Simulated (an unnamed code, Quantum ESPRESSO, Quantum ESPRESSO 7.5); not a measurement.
**Thickness dependence of honeycomb AlAs**

What does each added layer of honeycomb AlAs bring in screening, and what does it do to the gap?

Method: plane-wave DFT, PBE, GBRV ultrasoft pseudopotentials (geometry by the unnamed code with PAW datasets; geometry under PBE and PBE-D3(BJ)), in Quantum ESPRESSO 7.5.

### 1. The structure

The cell holds 2 atoms: 1 As and 1 Al. Cell: a = 4.070 Å, b = 4.070 Å, c = 17.500 Å, α = 90.0°, β = 90.0°, γ = 120.0°. It derives from AlAs. Vacuum lies along c.

This sheet is a model structure: its symmetry is held, and its stability is not tested here.

### 2. Geometry from the unnamed code, 1 layer

The geometry comes first, from a plane-wave PAW code, so that the later runs on this slab share one structure.

The input, input.yaml:

```yaml
crystal:
  lattice:
    - [4.07, 0.0, 0.0]
    - [-2.035, 3.5247233934, 0.0]
    - [0.0, 0.0, 17.5]
  atoms:
    - { symbol: As, position: [0.6666666667, 0.3333333333, 0.4857142857] }
    - { symbol: Al, position: [0.3333333333, 0.6666666667, 0.5142857143] }
kpoints:
  mp_grid: { grid: [6, 6, 1] }
hamiltonian:
  xc: pbe
scf:
  occupations: { method: fermi_dirac, width: 0.05 }
  convergence: { dr2_threshold: 1.0e-08 }
efield:
  axis: 3
  dipole_correction: true
  ramp_position: 0.97
  ramp_width: 0.04
relax:
  f_tol: 0.01
  cell: { fix: [c, alpha, beta] }
output:
  write_potential: true
  write_density: true
  volumetric_format: npy
```

Started as:

```
$ dft run input.yaml --threads 2 --pin off --max-ram 4096MiB --backend cpu --events-out ev --progress --plain --runs-dir out
```

Numbers of over 12 decimals in the logs are rounded to 6 here.

The log of the run:

```text
Warning: relax.cell: scf.convergence.dr2_threshold = 1e-8 eV is looser than the 2e-10 eV advised for a relaxation that steers and ends on the stress (1e-10 eV for each atom of the cell: 2). What an SCF threshold leaves in a stress goes as its square root, and in the free energy as the threshold itself, and one threshold admits the most on a small cell: [figures from the program's tests cut] Set scf.convergence.dr2_threshold to 2e-10 eV or tighter. The threshold is an SCF's pass mark: one that does not reach it within its budget of iterations ends unconverged, or closes short of it on a stop that the run arms, and scf.convergence.dr2_threshold's page says what that costs each kind of run
Engine: dft, aarch64-unknown-linux-gnu
Pseudopotentials: kind: paw
Pseudopotential: As, paw, valence charge 15, recommended cutoff 420 eV (normal), As.paw
Pseudopotential: Al, paw, valence charge 3, recommended cutoff 420 eV (normal), Al.paw
Functional definition: PBE
  parameter kappa = 0.804
  parameter beta = 0.066725
  exchange = pbe_x(kappa = kappa, mu = beta*pi^2/3)
  correlation = pbe_c(beta = beta)
Crystal: 2 atoms, lattice volume = 251.048 Å³
Basis set: ecut = 420 eV, 4895 PW (Γ), exchange–correlation on 60×60×240 points (8 copies of the dense FFT grid, shifted against one another)
Bands: 13, of which v1, the nominal top of the filled ones, is band 9 counted from 1 (8 counted from 0)
Symmetry: 6 space group operations
Space group: P3m1 (ITA 156), of the structure as read, at distance tolerance 6.3e-5 Å
k-points: 7 of 36 (time reversal used)
Non-local potential: As, projectors of the file, l = 0: 2, l = 1: 2, l = 2: 3, l = 3: 1
Non-local potential: Al, projectors of the file, l = 0: 2, l = 1: 2, l = 2: 1
PAW form: soft (Blöchl's): semilocal exchange-correlation on the pseudo side does not see the compensation charge
PAW one-centre angular grid: As, 590 points (default); XC on 64 Gauss nodes
PAW one-centre angular grid: Al, 110 points (default); XC on 64 Gauss nodes
Initial density: superposition of atomic densities (neutral atoms: chi_scale 0, normalization atom), corrected by the library's trained network
Initial wavefunctions: pseudopotential atomic-orbital guess
Functional: x = pbe(κ = 0.804, μ = 0.219515), c = pbe(β = 0.066725)
SCF iter   1: F=—  HF=-5393.593474 eV  |F-HF|=—  |Δ(HF+E_count)|=         —  Δρ=1.72e-3  dr2=1.28e-2  ethr=1.77e-3  p=0.064 e·Å  D=4.63e-2 V/Å  ΔV_dip=-0.81 eV  dr2_dipole=5.17e-5  V_vac-E_F(+/−)=3.76/4.57 eV  ⟨swp⟩=6.7  Hψ=626  notcnv=0
efield: sawtooth ramp at fractional position 0.9700 (set: `efield.ramp_position`, or a place that a band, a saddle search or an elastic batch's reference lends), width 0.0400; the density the first Hamiltonian is built on has a dipole p = 0.064 e·Å; the dipole correction subtracts the counter field D = 4.63e-2 V/Å, which shifts the + side's vacuum level by -0.81 eV against the − side's; the planar-averaged density in the ramp window peaks in size at 2.3e-5 e/Å³
preconditioner: auto → none  [insulator: Δε(μ)=1.684 eV  Ē_g=8.477 eV  σ=0.050 eV  W_gap=1.00  n_scr=8 (ndim 8)  ℏωp=6.6 eV  f_vac=0.721  D(μ)=0.00/eV (n_scr^D=0)  ε∞_Penn≈1.6]
SCF iter   2: F=—  HF=-5393.595754 eV  |F-HF|=—  |Δ(HF+E_count)|=   2.28e-3  Δρ=7.75e-4  dr2=4.10e-3  ethr=7.10e-5  p=0.058 e·Å  D=4.19e-2 V/Å  ΔV_dip=-0.73 eV  dr2_dipole=6.96e-4  V_vac-E_F(+/−)=3.92/4.65 eV  ⟨swp⟩=2.9  Hψ=200  notcnv=0
SCF iter   3: F=—  HF=-5393.596820 eV  |F-HF|=—  |Δ(HF+E_count)|=   1.07e-3  Δρ=5.05e-4  dr2=3.99e-3  ethr=2.28e-5  p=0.077 e·Å  D=5.57e-2 V/Å  ΔV_dip=-0.98 eV  dr2_dipole=7.32e-4  V_vac-E_F(+/−)=3.80/4.78 eV  ⟨swp⟩=2.6  Hψ=145  notcnv=0
SCF iter   4: F=—  HF=-5393.596274 eV  |F-HF|=—  |Δ(HF+E_count)|=   5.45e-4  Δρ=1.73e-4  dr2=7.70e-5  ethr=2.22e-5  p=0.068 e·Å  D=4.90e-2 V/Å  ΔV_dip=-0.86 eV  dr2_dipole=3.49e-6  V_vac-E_F(+/−)=3.88/4.74 eV  ⟨swp⟩=2.0  Hψ=132  notcnv=0
SCF iter   5: F=—  HF=-5393.596402 eV  |F-HF|=—  |Δ(HF+E_count)|=   1.28e-4  Δρ=5.10e-5  dr2=4.84e-6  ethr=4.28e-7  p=0.069 e·Å  D=4.96e-2 V/Å  ΔV_dip=-0.87 eV  dr2_dipole=5.20e-8  V_vac-E_F(+/−)=3.88/4.75 eV  ⟨swp⟩=2.1  Hψ=143  notcnv=0
SCF iter   6: F=—  HF=-5393.596424 eV  |F-HF|=—  |Δ(HF+E_count)|=   2.22e-5  Δρ=5.70e-6  dr2=1.01e-7  ethr=2.69e-8  p=0.069 e·Å  D=4.98e-2 V/Å  ΔV_dip=-0.87 eV  dr2_dipole=2.70e-9  V_vac-E_F(+/−)=3.88/4.75 eV  ⟨swp⟩=2.7  Hψ=159  notcnv=0
SCF iter   7: F=-5393.596425 eV  HF=-5393.596425 eV  |F-HF|=1.73e-9  |Δ(HF+E_count)|=   5.95e-8  Δρ=1.31e-6  dr2=5.04e-9  ethr=5.56e-11  p=0.069 e·Å  D=4.98e-2 V/Å  ΔV_dip=-0.87 eV  dr2_dipole=2.44e-10  V_vac-E_F(+/−)=3.88/4.75 eV  ⟨swp⟩=9.6  Hψ=524  notcnv=0
SCF 1 converged in 7 iterations: F = -5393.596425 eV  dr2 = 5.04e-9
  greatest PAW one-centre occupation: 0.999 electrons in one spin orbital (limit 2), on the As atom at site 0 (counted from 0), in its partial waves of l = 2
relax step   1: F+E_penalty+E_count = -5393.59642453 eV  Δ(F+E_penalty+E_count) = +0.000e0 eV  max|allowed force component| = 1.106e-1 eV/Å  Δτ_max = 0.0000 Å  P = -0.175 GPa  Ω = 251.048 Å³  fix = [c, alpha, beta]  reactions: c -0.035 GPa  (7 SCF iters, accepted)
Crystal: 2 atoms, lattice volume = 249.940 Å³
Initial density: handed on by an earlier stage of this run
Initial wavefunctions: those handed on with the density
iter 1 solved again at ethr=1.57e-6 eV; its pass at ethr=3.10e-3 eV (dr2=2.82e-4 eV) is discarded
SCF iter   1: F=—  HF=-5393.599710 eV  |F-HF|=—  |Δ(HF+E_count)|=         —  Δρ=2.64e-4  dr2=2.66e-4  ethr=1.57e-6  p=0.069 e·Å  D=4.98e-2 V/Å  ΔV_dip=-0.87 eV  dr2_dipole=1.40e-5  V_vac-E_F(+/−)=3.88/4.75 eV  ⟨swp⟩=2.4  Hψ=647  notcnv=0
efield: sawtooth ramp at fractional position 0.9700 (set: `efield.ramp_position`, or a place that a band, a saddle search or an elastic batch's reference lends), width 0.0400; the density the first Hamiltonian is built on has a dipole p = 0.069 e·Å; the dipole correction subtracts the counter field D = 4.98e-2 V/Å, which shifts the + side's vacuum level by -0.87 eV against the − side's; the planar-averaged density in the ramp window peaks in size at 1.2e-7 e/Å³
preconditioner: auto → none  [insulator: Δε(μ)=1.722 eV  Ē_g=8.594 eV  σ=0.050 eV  W_gap=1.00  n_scr=8 (ndim 8)  ℏωp=6.6 eV  f_vac=0.721  D(μ)=0.00/eV (n_scr^D=0)  ε∞_Penn≈1.6]
SCF iter   2: F=—  HF=-5393.599659 eV  |F-HF|=—  |Δ(HF+E_count)|=   5.15e-5  Δρ=1.11e-4  dr2=5.81e-5  ethr=1.48e-6  p=0.066 e·Å  D=4.75e-2 V/Å  ΔV_dip=-0.83 eV  dr2_dipole=6.94e-6  V_vac-E_F(+/−)=3.89/4.72 eV  ⟨swp⟩=2.0  Hψ=117  notcnv=0
[...]
iter 1 solved again at ethr=2.23e-6 eV; its pass at ethr=3.10e-3 eV (dr2=4.01e-4 eV) is discarded
SCF iter   1: F=—  HF=-5393.600942 eV  |F-HF|=—  |Δ(HF+E_count)|=         —  Δρ=2.84e-4  dr2=3.83e-4  ethr=2.23e-6  p=0.066 e·Å  D=4.80e-2 V/Å  ΔV_dip=-0.84 eV  dr2_dipole=4.64e-5  V_vac-E_F(+/−)=3.90/4.74 eV  ⟨swp⟩=2.9  Hψ=641  notcnv=0
efield: sawtooth ramp at fractional position 0.9700 (set: `efield.ramp_position`, or a place that a band, a saddle search or an elastic batch's reference lends), width 0.0400; the density the first Hamiltonian is built on has a dipole p = 0.066 e·Å; the dipole correction subtracts the counter field D = 4.80e-2 V/Å, which shifts the + side's vacuum level by -0.84 eV against the − side's; the planar-averaged density in the ramp window peaks in size at 1.3e-7 e/Å³
preconditioner: auto → none  [insulator: Δε(μ)=1.712 eV  Ē_g=8.633 eV  σ=0.050 eV  W_gap=1.00  n_scr=8 (ndim 8)  ℏωp=6.7 eV  f_vac=0.722  D(μ)=0.00/eV (n_scr^D=0)  ε∞_Penn≈1.6]
SCF iter   2: F=—  HF=-5393.600912 eV  |F-HF|=—  |Δ(HF+E_count)|=   3.01e-5  Δρ=1.52e-4  dr2=2.29e-4  ethr=2.13e-6  p=0.061 e·Å  D=4.39e-2 V/Å  ΔV_dip=-0.77 eV  dr2_dipole=3.87e-5  V_vac-E_F(+/−)=3.93/4.70 eV  ⟨swp⟩=2.0  Hψ=115  notcnv=0
SCF iter   3: F=—  HF=-5393.600878 eV  |F-HF|=—  |Δ(HF+E_count)|=   3.33e-5  Δρ=9.35e-5  dr2=5.68e-5  ethr=1.27e-6  p=0.064 e·Å  D=4.63e-2 V/Å  ΔV_dip=-0.81 eV  dr2_dipole=1.10e-5  V_vac-E_F(+/−)=3.91/4.72 eV  ⟨swp⟩=2.0  Hψ=106  notcnv=0
SCF iter   4: F=—  HF=-5393.600851 eV  |F-HF|=—  |Δ(HF+E_count)|=   2.71e-5  Δρ=4.62e-5  dr2=7.51e-6  ethr=3.15e-7  p=0.063 e·Å  D=4.56e-2 V/Å  ΔV_dip=-0.80 eV  dr2_dipole=1.00e-6  V_vac-E_F(+/−)=3.92/4.72 eV  ⟨swp⟩=2.0  Hψ=101  notcnv=0
SCF iter   5: F=—  HF=-5393.600855 eV  |F-HF|=—  |Δ(HF+E_count)|=   3.93e-6  Δρ=1.21e-5  dr2=3.84e-7  ethr=4.17e-8  p=0.062 e·Å  D=4.53e-2 V/Å  ΔV_dip=-0.79 eV  dr2_dipole=3.13e-8  V_vac-E_F(+/−)=3.92/4.72 eV  ⟨swp⟩=2.1  Hψ=108  notcnv=0
SCF iter   6: F=-5393.600855 eV  HF=-5393.600855 eV  |F-HF|=8.29e-9  |Δ(HF+E_count)|=   2.45e-7  Δρ=2.01e-6  dr2=9.42e-9  ethr=5.56e-11  p=0.062 e·Å  D=4.53e-2 V/Å  ΔV_dip=-0.79 eV  dr2_dipole=3.93e-10  V_vac-E_F(+/−)=3.92/4.72 eV  ⟨swp⟩=7.6  Hψ=552  notcnv=0
SCF 3 converged in 6 iterations: F = -5393.600855 eV  dr2 = 9.42e-9
relax step   3: F+E_penalty+E_count = -5393.60085539 eV  Δ(F+E_penalty+E_count) = -1.212e-3 eV  max|allowed force component| = 7.891e-3 eV/Å  Δτ_max = 0.0158 Å  P = +0.002 GPa  Ω = 249.428 Å³  energy of the carried Pulay correction = +5.261e-5 eV  fix = [c, alpha, beta]  reactions: c -0.002 GPa  (6 SCF iters, accepted)
Initial wavefunctions: pseudopotential atomic-orbital guess (no wavefunctions were taken with the density)
iter 1 solved again at ethr=3.05e-7 eV; its pass at ethr=3.10e-3 eV (dr2=5.50e-5 eV) is discarded
SCF iter   1: F=—  HF=-5393.600827 eV  |F-HF|=—  |Δ(HF+E_count)|=         —  Δρ=2.67e-6  dr2=1.31e-8  ethr=3.05e-7  p=0.062 e·Å  D=4.53e-2 V/Å  ΔV_dip=-0.79 eV  dr2_dipole=4.93e-10  V_vac-E_F(+/−)=3.92/4.72 eV  ⟨swp⟩=3.7  Hψ=901  notcnv=0
efield: sawtooth ramp at fractional position 0.9700 (set: `efield.ramp_position`, or a place that a band, a saddle search or an elastic batch's reference lends), width 0.0400; the density the first Hamiltonian is built on has a dipole p = 0.062 e·Å; the dipole correction subtracts the counter field D = 4.53e-2 V/Å, which shifts the + side's vacuum level by -0.79 eV against the − side's; the planar-averaged density in the ramp window peaks in size at 1.2e-7 e/Å³
eigensolver tolerance schedule: the retry pair's looser diagonalisation over-reported the residual by 4204.84 of it (diagonalisation noise at 0.71 of the residual, at the tolerance the schedule requests for it); recorded, not acted on — ethr = c·dr2/N_el stays at c = 1.0e-1
preconditioner: auto → none  [insulator: Δε(μ)=1.707 eV  Ē_g=8.634 eV  σ=0.050 eV  W_gap=1.00  n_scr=8 (ndim 8)  ℏωp=6.7 eV  f_vac=0.721  D(μ)=0.00/eV (n_scr^D=0)  ε∞_Penn≈1.6]
SCF iter   2: F=—  HF=-5393.600811 eV  |F-HF|=—  |Δ(HF+E_count)|=   1.67e-5  Δρ=1.44e-6  dr2=8.78e-9  ethr=5.56e-11  p=0.062 e·Å  D=4.53e-2 V/Å  ΔV_dip=-0.79 eV  dr2_dipole=1.19e-9  V_vac-E_F(+/−)=3.92/4.72 eV  ⟨swp⟩=9.9  Hψ=712  notcnv=0
SCF iter   3: F=-5393.600811 eV  HF=-5393.600811 eV  |F-HF|=5.05e-9  |Δ(HF+E_count)|=   4.42e-9  Δρ=9.67e-7  dr2=7.75e-9  ethr=4.88e-11  p=0.062 e·Å  D=4.53e-2 V/Å  ΔV_dip=-0.79 eV  dr2_dipole=1.38e-9  V_vac-E_F(+/−)=3.92/4.72 eV  ⟨swp⟩=6.0  Hψ=518  notcnv=0
SCF 4 converged in 3 iterations: F = -5393.600811 eV  dr2 = 7.75e-9
relax step   4: F+E_penalty+E_count = -5393.60081056 eV  Δ(F+E_penalty+E_count) = +4.484e-5 eV  max|allowed force component| = 7.927e-3 eV/Å  Δτ_max = 0.0000 Å  P = +0.002 GPa  Ω = 249.428 Å³  fix = [c, alpha, beta]  reactions: c -0.002 GPa  stress off target by 3.65e-3 GPa on what of the cell is left free  SCF on the basis re-selected at this cell (its energy is not comparable with the rows above)  (3 SCF iters)
basis re-selected at this cell: Δ(F+E_penalty+E_count) = +4.484e-5 eV, ΔP = -0.000 GPa vs the last step (what re-selecting the basis moved, of the pressure what is left beyond the Pulay correction that the steps carried, after the strain that the cell walked since its last selection, with what the two solves' SCF thresholds leave and, on support functions, any second-order correction that the steps lacked; it is no m [...]
SCF converged after 3 iterations
Free energy (F): -5393.600811 eV
Harris-Foulkes:  -5393.600811 eV  (|F-HF|=5.05e-9)
Internal energy: -5393.600811 eV  (E = F + TS)
E sigma→0 (E₀):  -5393.600811 eV
Fermi energy:    -2.235792 eV
Dipole field:    D = 0.045224 V/Å  (p = 0.062338 e·Å, saw-weighted, corrected)
Work function:   Φ+ = 3.9242 eV   Φ− = 4.7156 eV
Levels:          The Fermi level and band energies are counted from a zero that moves with the ramp; work functions are not
--- Per-component energies (eV) ---
  E_band       = -431.403225
  E_kinetic    = 124.077959
  E_local      = -6826.987511  (includes V_loc(G=0)·N_el)
  E_nonlocal   = -659.854925
  E_hartree    = 3404.784270
  E_xc         = -117.401928
  E_vxc        = -106.059971  (∫ρ·V_xc dr)
  E_paw        = -2302.853627  (= ΣΔE_a)
  E_vpaw       = 227.869233  (= ΣTr[D̂ρ^β])
  E_aug_tail   = 0.000006  (compensation charges beyond the density's cutoff)
  E_efield     = 0.001410  (sawtooth field / dipole correction)
  E_vefield    = -0.018906  (∫n·V_field dr)
  E_ewald      = 984.633537
  E_smearing   = -0.000000  (= −TS)
  E_closure    = 0.000000  (closes the sum)
  Σ components = -5393.600811   (vs F -5393.600811, Δ=0.00e0)
--- Forces (eV/Å), atoms counted from 1 ---
  atom   1  As     0.00000000     0.00000000     0.00796295
  atom   2  Al    -0.00000000    -0.00000000    -0.00789052
  max |Σ_I F_I| component: 7.24e-5 eV/Å
--- Stress (GPa, compression-positive) ---
        0.003647      -0.000000       0.000000
       -0.000000       0.003647      -0.000000
        0.000000      -0.000000      -0.002372
  P = ⅓ Tr σ = 0.0016 GPa (0.016 kbar)
--- Band table (eV; the first three rows and the last of 7) ---
  k-point 0: bands = [... 5 lower, -13.9606, -5.1432, -3.6758, -3.6758, -1.3994, 0.6100, 1.6233, 1.6233]
  k-point 1: bands = [... 5 lower, -13.7463, -5.5133, -4.6695, -4.0160, -0.4218, 0.7572, 1.8186, 2.2895]
  k-point 2: bands = [... 5 lower, -13.2174, -7.3592, -4.5387, -4.0535, -0.6526, 0.1077, 2.1828, 3.2118]
  k-point 6: bands = [... 5 lower, -12.6922, -8.0261, -6.3004, -3.1068, -0.9537, 1.9183, 3.1767, 3.8454]
--- Relaxed structure (3 steps of the walk, 3 accepted, 1 SCFs on fresh bases) ---
  F+E_penalty+E_count = -5393.60081056 eV   max|allowed force component| = 7.927e-3 eV/Å   (the final SCF, on the basis selected at the relaxed cell)
  cell:  # Å, volume = 249.4282 Å³
    - [4.056845, 0, 0]
    - [-2.028423, 3.513331, 0]
    - [0, 0, 17.5]
  atoms:
    - { symbol: As, position: [0.666667, 0.333333, 0.487288] }
    - { symbol: Al, position: [0.333333, 0.666667, 0.512712] }
```

Run time: 5.4 s. Hardware: 2 threads of Arm Neoverse V1, shared host; peak memory 0.4 GiB; 9.8 s of CPU time.

The steps of the relaxation:

```tsv
step	energy less that of the first step (eV)	largest force component (eV/Å)	pressure (GPa)	volume (Å³)
1	0.0000	0.1106	-0.18	251.05
2	-0.0032	0.0591	-0.07	249.94
3	-0.0044	0.0079	0.00	249.43
4*	-0.0044	0.0079	0.00	249.43
```

Relaxation steps marked * repeat the geometry before them on a plane-wave basis chosen anew for their cell, so energy and pressure can jump there.

```tsv
cell as run	before	after	change
a (Å)	4.070	4.057	-0.3 %
b (Å)	4.070	4.057	-0.3 %
```

The atoms that moved most (Å, along periodic axes as changes of fractional coordinates times the final cell, across vacuum about the mean position):

```tsv
atom	dx	dy	dz	length
As1	0.000	0.000	0.028	0.028
Al2	0.000	0.000	-0.028	0.028
```

The relaxed structure:

```cif
data_structure
_symmetry_space_group_name_H-M 'P 1'
_symmetry_Int_Tables_number 1
_cell_length_a 4.0568
_cell_length_b 4.0568
_cell_length_c 17.5000
_cell_angle_alpha 90.000
_cell_angle_beta 90.000
_cell_angle_gamma 120.000
_cell_volume 249.43
loop_
_atom_site_label
_atom_site_type_symbol
_atom_site_fract_x
_atom_site_fract_y
_atom_site_fract_z
_atom_site_occupancy
As1 As 0.66667 0.33333 0.48729 1
Al2 Al 0.33333 0.66667 0.51271 1
```

This step gave:

```
free energy                                                      : -5393.6008 eV
Fermi energy                                                     : -2.236 eV
gap by band count                                                : 1.707 eV
symmetry operations                                              : 6
dipole along the normal                                          : 0.06234 e·Å
vacuum level at the upper face over a Fermi level inside the gap : 3.924 eV
vacuum level at the lower face over a Fermi level inside the gap : 4.716 eV
```

[end of part 1 of 8]

[Logs are printed without paths, hosts, clocks, repeated set-up lines and the standing remarks that a program may print on its own settings, such as how far it seeks lower states.]

[Hosts, paths, dates, database ids (printed as entryN), source tags and the programs' standing remarks are cut or masked in the printed files.]

[Maps of the electrostatic potential energy from the unnamed code leave out the sawtooth potential of an applied field or a dipole correction, so their vacuum need not be flat; planar profiles and work functions include it.]
